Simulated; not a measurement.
# Metal on semiconductor: SiC/MoS2/MgB2, part 4 of 5

Aim: where the metal's Fermi level sits in the semiconductor's gap in SiC/MoS2/MgB2, and what the stack passes. The semiconductor is SiC zinc blende(111), undoped, with its far face capped by hydrogen, and the metal is MgB2 AlB2(0001), with MoS2 3R layers between them (two layers in the relaxed core). After relaxation the nearest pair at the metal is Mg–S at 2.47 Å, along the normal. The common net has a side of 3.097 Å, which strains the semiconductor by +0.0 %, the layer between by -2.3 % and the metal by +0.9 %, against typed lattice constants near PBE's. The first steps treat the bulk crystals alone.

PBE+D3(BJ) DFT, plane waves, PAW files (the session's first sound run).

So far, transmission at the Fermi level (a spin, zone mean): step 5 (T(E) from the semiconductor into the metal, atomic planes …) 4.2e-4. Also channels of the lower lead: step 5 0.0278.

## 6. The contact's transmission, atomic planes in the barrier 6, gap between the electrodes 14.05 Å

Level of this step: PBE DFT, plane waves, PAW files; ballistic transmission by layer matching between semi-infinite leads.

System of this step: SiC/MoS2/MgB2. The cell holds 39 atoms: 7 C, 7 Si, 4 S, 2 Mo, 6 Mg, 12 B and 1 H. Cell: a = 3.097 Å, b = 3.097 Å, c = 63.576 Å, α = 90.0°, β = 90.0°, γ = 120.0°. Regions: left electrode, 14 atoms (7 C and 7 Si); barrier, 6 atoms (4 S and 2 Mo); right electrode, 18 atoms (6 Mg and 12 B). Vacuum lies along c.

A thicker layer between them.

The input, input.yaml:

```yaml
crystal:
  lattice:
    - [3.097, 0.0, 0.0]
    - [-1.5485, 2.6820806755, 0.0]
    - [0.0, 0.0, 63.5758701483]
  atoms:
    - { symbol: C, position: [0.66666667, 0.33333333, 0.1274068287] }
    - { symbol: Si, position: [0.0, 0.0, 0.1372002996] }
    - { symbol: C, position: [0.0, 0.0, 0.1668456325] }
    - { symbol: Si, position: [0.33333333, 0.66666667, 0.1766391033] }
    - { symbol: C, position: [0.33333333, 0.66666667, 0.2062844363] }
    - { symbol: Si, position: [0.66666667, 0.33333333, 0.2160779071] }
    - { symbol: C, position: [0.66666667, 0.33333333, 0.24572324] }
    - { symbol: Si, position: [0.0, 0.0, 0.2555167109] }
    - { symbol: C, position: [0.0, 0.0, 0.2851620438] }
    - { symbol: Si, position: [0.33333333, 0.66666667, 0.2949555146] }
    - { symbol: C, position: [0.33333333, 0.66666667, 0.3246008476] }
    - { symbol: Si, position: [0.66666667, 0.33333333, 0.3343943184] }
    - { symbol: C, position: [0.66666667, 0.33333333, 0.3644263142] }
    - { symbol: Si, position: [0.0, 0.0, 0.3734455482] }
    - { symbol: S, position: [0.0, 0.0, 0.4084259319] }
    - { symbol: Mo, position: [0.66666667, 0.33333333, 0.4344613226] }
    - { symbol: S, position: [0.0, 0.0, 0.4594728708] }
    - { symbol: S, position: [0.66666667, 0.33333333, 0.5050404919] }
    - { symbol: Mo, position: [0.33333333, 0.66666667, 0.5300276318] }
    - { symbol: S, position: [0.66666667, 0.33333333, 0.5554739126] }
    - { symbol: Mg, position: [0.66666667, 0.33333333, 0.5943776598] }
    - { symbol: B, position: [0.0, 0.0, 0.6186313932] }
    - { symbol: B, position: [0.33333333, 0.66666667, 0.6186057559] }
    - { symbol: Mg, position: [0.66666667, 0.33333333, 0.6456133266] }
    - { symbol: B, position: [0.0, 0.0, 0.6727557718] }
    - { symbol: B, position: [0.33333333, 0.66666667, 0.6727557718] }
    - { symbol: Mg, position: [0.66666667, 0.33333333, 0.699898217] }
    - { symbol: B, position: [0.0, 0.0, 0.7270406622] }
    - { symbol: B, position: [0.33333333, 0.66666667, 0.7270406622] }
    - { symbol: Mg, position: [0.66666667, 0.33333333, 0.7541831073] }
    - { symbol: B, position: [0.0, 0.0, 0.7813255525] }
    - { symbol: B, position: [0.33333333, 0.66666667, 0.7813255525] }
    - { symbol: Mg, position: [0.66666667, 0.33333333, 0.8084679977] }
    - { symbol: B, position: [0.0, 0.0, 0.8356104428] }
    - { symbol: B, position: [0.33333333, 0.66666667, 0.8356104428] }
    - { symbol: Mg, position: [0.66666667, 0.33333333, 0.862752888] }
    - { symbol: B, position: [0.0, 0.0, 0.8898953332] }
    - { symbol: B, position: [0.33333333, 0.66666667, 0.8898953332] }
    - { symbol: H, position: [0.66666667, 0.33333333, 0.1101046668] }
kpoints:
  mp_grid: { grid: [12, 12, 1] }
scf:
  occupations: { method: fermi_dirac, width: 0.1 }
  max_iter: 150
hamiltonian:
  xc: pbe
efield:
  axis: 3
  dipole_correction: true
output:
  transmission:
    kmesh: [18, 18]
    e_range: [-2.5, 2.5]
    de: 0.05
    leads: [[5, 7], [29, 32]]
  dos: { projected: true, e_range: [-6, 5], de: 0.05 }
  write_potential: true
  write_density: true
  volumetric_format: npy
```

On the command line:

```sh
$ dft run input.yaml --threads 4 --pin off --max-ram 16384MiB --backend cpu --events-out ev --progress --plain --runs-dir out
```

Numbers of over 12 decimals in the logs are rounded to 6 here.

Log:

```text
[...]
Crystal: 39 atoms, lattice volume = 528.087 Å³
Basis set: ecut = 420 eV, 10257 PW (Γ)
Bands: 142, of which v1, the nominal top of the filled ones, is band 103 counted from 1 (102 counted from 0)
Symmetry: 6 space group operations
[...]
k-points: 19 of 144 (time reversal used)
[...]
SCF iter   1: F=—  HF=-33164.810076 eV  |F-HF|=—  |Δ(HF+E_count)|=         —  Δρ=7.24e-3  dr2=3.24e1  ethr=1.77e-3  p=-0.206 e·Å  D=-7.06e-2 V/Å  ΔV_dip=4.49 eV  dr2_dipole=4.28e1  V_vac-E_F(+/−)=6.24/1.75 eV  ⟨swp⟩=7.8  Hψ=14146  notcnv=0  defer=216
[...]
SCF iter  13: F=-33164.654907 eV  HF=-33164.654907 eV  |F-HF|=7.44e-8  |Δ(HF+E_count)|=   1.46e-9  Δρ=1.12e-6  dr2=6.39e-8  ethr=4.88e-11  p=-0.143 e·Å  D=-4.90e-2 V/Å  ΔV_dip=3.12 eV  dr2_dipole=1.61e-8  V_vac-E_F(+/−)=5.90/2.78 eV  ⟨swp⟩=2.7  Hψ=4418  notcnv=0
[...]
SCF 1 converged in 13 iterations: F = -33164.654907 eV  dr2 = 6.39e-8
[...]
transmission: 203 of 1998 steps passed
transmission: 403 of 1998 steps passed
[...]
transmission: 1998 of 1998 steps passed
[...]
SCF converged after 13 iterations
Free energy (F): -33164.654907 eV
[...]
Internal energy: -33164.378909 eV  (E = F + TS)
E sigma→0 (E₀):  -33164.516908 eV
Entropy (-TS):   -0.275998 eV (-7.077 meV/atom)
Fermi energy:    7.740988 eV
Dipole field:    D = -0.048936 V/Å  (p = -0.142815 e·Å, saw-weighted, corrected)
Work function:   Φ+ = 5.8929 eV (in doubt: plateau slope 4.1e-2 eV/Å)   Φ− = 2.7863 eV
[...]
--- Band table (eV; the first three rows and the last of 19) ---
  k-point 0: bands = [... 99 lower, 8.3896, 8.4506, 8.4506, 8.7742, 8.9650, 8.9650, 8.9765, 8.9765, ... 35 higher]
  k-point 1: bands = [... 99 lower, 8.0942, 8.2504, 8.3417, 8.4441, 8.4751, 8.7188, 8.9829, 9.1836, ... 35 higher]
  k-point 2: bands = [... 99 lower, 7.3398, 7.4499, 7.7799, 7.9039, 8.1384, 8.4216, 8.8199, 8.9002, ... 35 higher]
  k-point 18: bands = [... 99 lower, 6.3467, 6.9890, 6.9898, 7.9119, 7.9613, 7.9784, 8.1623, 8.3720, ... 35 higher]
--- Transmission ---
  basis      : 73 plane waves across, 54 finite elements along
  points     : 37, standing for a mesh of 18 x 18
[...]
channels       : 2.777778e-2 a spin
[...]
slowest decay  : 0.0850 /Å at (0.4444, 0.0556)
[...]
channels       : 7.901235e-1 a spin
[...]
slowest decay  : 0.0902 /Å at (0.3333, 0.1111)
  junction   : crystal 0 to crystal 1, 16.88 to 44.78 Å
    transmission   : 2.206450e-6 a spin
[...]
```

Run time: 1.9 min. Hardware: 4 threads of Intel Xeon Platinum 8488C (Sapphire Rapids), shared host; peak memory 2.9 GiB.

Numbers from this step:

* free energy: -33164.6549 eV
* Fermi energy: 7.741 eV
* transmission at the Fermi level (a spin, zone mean): 2.21e-6
* potential step in the lower lead: 137 meV

One spin. Transmission, zone mean against energy, zero at the Fermi level:

```csv
energy (eV),"transmission, zone mean"
-2.50,0.00644
-2.35,0.0107
-2.30,0.0306
-2.15,1.0e-4
-2.00,9.1e-6
-1.80,2.4e-5
-1.65,2.9e-12
-1.45,0
-1.30,0
-1.10,0
-0.95,0
-0.80,0
-0.60,0
-0.45,0
-0.25,0
-0.10,7.8e-7
0.00,2.2e-6
0.10,4.5e-6
0.25,9.3e-6
0.45,5.2e-5
0.60,0.0103
0.80,0.00360
0.95,0.00307
1.10,0.00329
1.30,0.0117
1.45,0.103
1.50,0.137
1.65,0.0326
1.75,0.0779
1.80,0.0197
2.00,0.0997
2.15,0.0331
2.35,0.0746
2.40,0.0759
2.50,0.0888
```

One spin. The open channels, zone mean by energy, zero at the Fermi level:

```csv
energy (eV),lower lead,upper lead
-2.400,0.917,1.08
-2.200,0.620,1.02
-2.000,0.472,1.01
-1.800,0.324,0.910
-1.600,0.157,0.873
-1.400,0,0.873
-1.200,0,0.883
-1.000,0,0.901
-0.800,0,0.957
-0.600,0,0.846
-0.400,0,0.938
-0.200,0,0.846
0.000,0.0278,0.790
0.200,0.0648,0.827
0.400,0.120,0.657
0.600,0.139,0.639
0.800,0.213,0.614
1.000,0.269,0.596
1.200,0.306,0.614
1.400,0.343,0.596
1.600,0.472,0.633
1.800,0.528,0.633
2.000,0.602,0.657
2.200,0.639,0.679
2.400,0.769,0.753
```

Transmission over k1 and k2. At 0.0000 eV from the Fermi level.

Ten even steps from '0' (0.00 × 1e-4) to '9' (1.52 × 1e-4):
```
020000000200000000
000000000000000000
000000000000000000
000000000000000000
000000000000000000
000000000000000000
000000000000000000
000000000000000000
920000000000000002
000000000000000000
000000000000000000
000000000000000000
000000000000000000
000000000000000000
000000000000000000
000000000000000000
000000000200000002
900000000900000000
```
Columns: k1 (b1) from -0.5 to 0.444; rows upwards: k2 (b2) from -0.5 to 0.444.

Projected DOS an atom over height of the atomic layer and energy from the Fermi level. Layers: H C Si C Si C Si C Si C Si C Si C Si S Mo S S Mo S Mg B2 Mg B2 Mg B2 Mg B2 Mg B2 Mg B2; projections on atoms miss part of the total, and the computed bands can run out at the top of the range; a column is the mean of 3 neighbouring layers, the last of those left over.

Ten even steps from '_' (0.00 states/eV) to '@' (1.15 states/eV), each cell a mean:
```
....::::::..__........
::::::::::____........
::::::::==::________..
..::--::--::--....__..
........::::==..______
__........**++....____
______....**##..______
________..%%@@______..
________..%%**______::
________..----....__..
________..==........::
______________..::..::
______________..::..::
....______::==..::..--
..--::::__****..--..--
::++--==__==++..::..::
--++--++..**##..::..::
::++==++--####..::..::
::++==++--##**..::....
::++==++==##%%..::....
::--::====++==........
--::::----==##....__..
```
Columns: height of the atomic layer (Å) from 7.94 to 54.9 (not evenly spaced); rows upwards: energy from the Fermi level (eV) from -6 to 5.

The semiconductor's channels close between -1.45 and -0.10 eV. In the worse lead the potential repeats within 137 meV, which the program flags as too much for a lead, so a field runs through the lead, as a polar stacking gives, or the lead is short. At one or more of this run's solves the program warned of density in the dipole ramp over its bound, where dipole, forces and levels can be off.

## 7. T(E) from the semiconductor into the metal, atomic planes in the barrier 9, gap between the electrodes 20.12 Å

System of this step: SiC/MoS2/MgB2. The cell holds 42 atoms: 7 C, 7 Si, 6 S, 3 Mo, 6 Mg, 12 B and 1 H. Cell: a = 3.097 Å, b = 3.097 Å, c = 69.652 Å, α = 90.0°, β = 90.0°, γ = 120.0°. Regions: left electrode, 14 atoms (7 C and 7 Si); barrier, 9 atoms (6 S and 3 Mo); right electrode, 18 atoms (6 Mg and 12 B). Vacuum lies along c.

A thicker layer between them.

The input, input.yaml:

```yaml
crystal:
  lattice:
    - [3.097, 0.0, 0.0]
    - [-1.5485, 2.6820806755, 0.0]
    - [0.0, 0.0, 69.6515814139]
  atoms:
    - { symbol: C, position: [0.66666667, 0.33333333, 0.1162931241] }
    - { symbol: Si, position: [0.0, 0.0, 0.1252323099] }
    - { symbol: C, position: [0.0, 0.0, 0.1522916788] }
    - { symbol: Si, position: [0.33333333, 0.66666667, 0.1612308647] }
    - { symbol: C, position: [0.33333333, 0.66666667, 0.1882902336] }
    - { symbol: Si, position: [0.66666667, 0.33333333, 0.1972294194] }
    - { symbol: C, position: [0.66666667, 0.33333333, 0.2242887883] }
    - { symbol: Si, position: [0.0, 0.0, 0.2332279742] }
    - { symbol: C, position: [0.0, 0.0, 0.2602873431] }
    - { symbol: Si, position: [0.33333333, 0.66666667, 0.2692265289] }
    - { symbol: C, position: [0.33333333, 0.66666667, 0.2962858978] }
    - { symbol: Si, position: [0.66666667, 0.33333333, 0.3052250837] }
    - { symbol: C, position: [0.66666667, 0.33333333, 0.3326373869] }
    - { symbol: Si, position: [0.0, 0.0, 0.3408698725] }
    - { symbol: S, position: [0.0, 0.0, 0.3727989155] }
    - { symbol: Mo, position: [0.66666667, 0.33333333, 0.3965632376] }
    - { symbol: S, position: [0.0, 0.0, 0.4193930271] }
    - { symbol: S, position: [0.66666667, 0.33333333, 0.4609857821] }
    - { symbol: Mo, position: [0.33333333, 0.66666667, 0.4837932925] }
    - { symbol: S, position: [0.66666667, 0.33333333, 0.5066230819] }
    - { symbol: S, position: [0.33333333, 0.66666667, 0.5482158369] }
    - { symbol: Mo, position: [0.0, 0.0, 0.5710233473] }
    - { symbol: S, position: [0.33333333, 0.66666667, 0.5942499476] }
    - { symbol: Mg, position: [0.33333333, 0.66666667, 0.6297601187] }
    - { symbol: B, position: [0.66666667, 0.33333333, 0.6518981976] }
    - { symbol: B, position: [0.0, 0.0, 0.6518747967] }
    - { symbol: Mg, position: [0.33333333, 0.66666667, 0.6765264956] }
    - { symbol: B, position: [0.66666667, 0.33333333, 0.7013013038] }
    - { symbol: B, position: [0.0, 0.0, 0.7013013038] }
    - { symbol: Mg, position: [0.33333333, 0.66666667, 0.726076112] }
    - { symbol: B, position: [0.66666667, 0.33333333, 0.7508509202] }
    - { symbol: B, position: [0.0, 0.0, 0.7508509202] }
    - { symbol: Mg, position: [0.33333333, 0.66666667, 0.7756257284] }
    - { symbol: B, position: [0.66666667, 0.33333333, 0.8004005365] }
    - { symbol: B, position: [0.0, 0.0, 0.8004005365] }
    - { symbol: Mg, position: [0.33333333, 0.66666667, 0.8251753447] }
    - { symbol: B, position: [0.66666667, 0.33333333, 0.8499501529] }
    - { symbol: B, position: [0.0, 0.0, 0.8499501529] }
    - { symbol: Mg, position: [0.33333333, 0.66666667, 0.8747249611] }
    - { symbol: B, position: [0.66666667, 0.33333333, 0.8994997693] }
    - { symbol: B, position: [0.0, 0.0, 0.8994997693] }
    - { symbol: H, position: [0.66666667, 0.33333333, 0.1005002307] }
kpoints:
  mp_grid: { grid: [12, 12, 1] }
scf:
  occupations: { method: fermi_dirac, width: 0.1 }
  max_iter: 150
hamiltonian:
  xc: pbe
efield:
  axis: 3
  dipole_correction: true
output:
  transmission:
    kmesh: [18, 18]
    e_range: [-2.5, 2.5]
    de: 0.05
    leads: [[5, 7], [32, 35]]
  dos: { projected: true, e_range: [-6, 5], de: 0.05 }
  write_potential: true
  write_density: true
  volumetric_format: npy
```

Log:

```text
[...]
Crystal: 42 atoms, lattice volume = 578.554 Å³
Basis set: ecut = 420 eV, 11261 PW (Γ)
Bands: 158, of which v1, the nominal top of the filled ones, is band 116 counted from 1 (115 counted from 0)
Symmetry: 6 space group operations
[...]
k-points: 19 of 144 (time reversal used)
[...]
points     : 37, standing for a mesh of 18 x 18
[...]
channels       : 2.777778e-2 a spin
[...]
slowest decay  : 0.0847 /Å at (0.4444, 0.0556)
[...]
channels       : 7.901235e-1 a spin
[...]
slowest decay  : 0.0903 /Å at (0.3333, 0.1111)
  junction   : crystal 0 to crystal 1, 16.88 to 50.86 Å
    transmission   : 1.153894e-8 a spin
[...]
[key lines of the parts left out:]
SCF converged after 14 iterations
Free energy (F): -39927.317747 eV
Fermi energy:    8.131651 eV
Dipole field:    D = -0.044649 V/Å  (p = -0.142757 e·Å, saw-weighted, corrected)
Work function:   Φ+ = 5.8872 eV (in doubt: plateau slope 8.2e-2 eV/Å)   Φ− = 2.7858 eV
```

Wall time 2.2 min (4 threads); peak memory 3.3 GiB.

The semiconductor's channels close between -1.45 and -0.10 eV. In the worse lead the potential repeats within 137 meV, which the program flags as too much for a lead, so a field runs through the lead, as a polar stacking gives, or the lead is short. At one or more of this run's solves the program warned of density in the dipole ramp over its bound, where dipole, forces and levels can be off.

## 8. Side by side

Times are for 4 threads of Intel Xeon Platinum 8488C (Sapphire Rapids), shared host. The series side by side:

```csv
no.,gap between the electrodes (Å),potential step in the lower lead (meV),time,memory (GiB)
1,7.97,130.7,89 s,2.4
2,14.05,137,1.9 min,2.9
3,20.12,137.4,2.2 min,3.3
```

The runs together. Table of transmission, zone mean by energy, zero at the Fermi level:

```csv
energy (eV),7.97,14.05,20.12
-2.50,0.0178,0.00644,0.00172
-2.45,0.0297,0.0198,0.00124
-2.35,0.00573,0.0107,0.00256
-2.25,2.4e-4,0.00305,0.00851
-2.10,1.3e-4,1.5e-5,1.2e-4
-1.95,8.0e-5,3.3e-6,4.3e-6
-1.80,6.7e-8,2.4e-5,3.6e-9
-1.70,1.4e-8,1.0e-11,9.2e-14
-1.55,0,0,0
-1.40,0,0,0
-1.30,0,0,0
-1.15,0,0,0
-1.00,0,0,0
-0.90,0,0,0
-0.75,0,0,0
-0.60,0,0,0
-0.45,0,0,0
-0.35,0,0,0
-0.20,0,0,0
-0.05,2.6e-4,1.2e-6,6.7e-9
0.00,4.2e-4,2.2e-6,1.2e-8
0.05,6.8e-4,3.4e-6,1.7e-8
0.20,0.00145,8.0e-6,2.7e-8
0.35,0.00122,1.4e-5,4.4e-8
0.45,0.00276,5.2e-5,2.2e-7
0.60,0.00315,0.0103,9.2e-5
0.75,0.00530,0.00387,1.1e-4
0.90,0.0199,3.3e-4,7.6e-6
1.00,0.0345,0.00814,1.3e-4
1.15,0.0425,0.00898,0.00519
1.30,0.0389,0.0117,0.00385
1.40,0.0229,0.0300,0.0288
1.55,0.0325,0.0909,0.0157
1.70,0.147,0.0645,0.0352
1.80,0.186,0.0197,0.0339
1.90,0.244,0.0281,0.0312
1.95,0.186,0.0456,0.0387
2.10,0.103,0.0629,0.0907
2.25,0.0818,0.0460,0.0654
2.35,0.0973,0.0746,0.0450
2.50,0.0939,0.0888,0.0297
```

(Part 4 of 5 ends here.)

[Logs are printed without paths, hosts, clocks, repeated set-up lines and the standing remarks that a program may print on its own settings, such as how far it seeks lower states.]

[Hosts, paths, dates, database ids (printed as entryN), source tags and the programs' standing remarks are cut or masked in the printed files.]
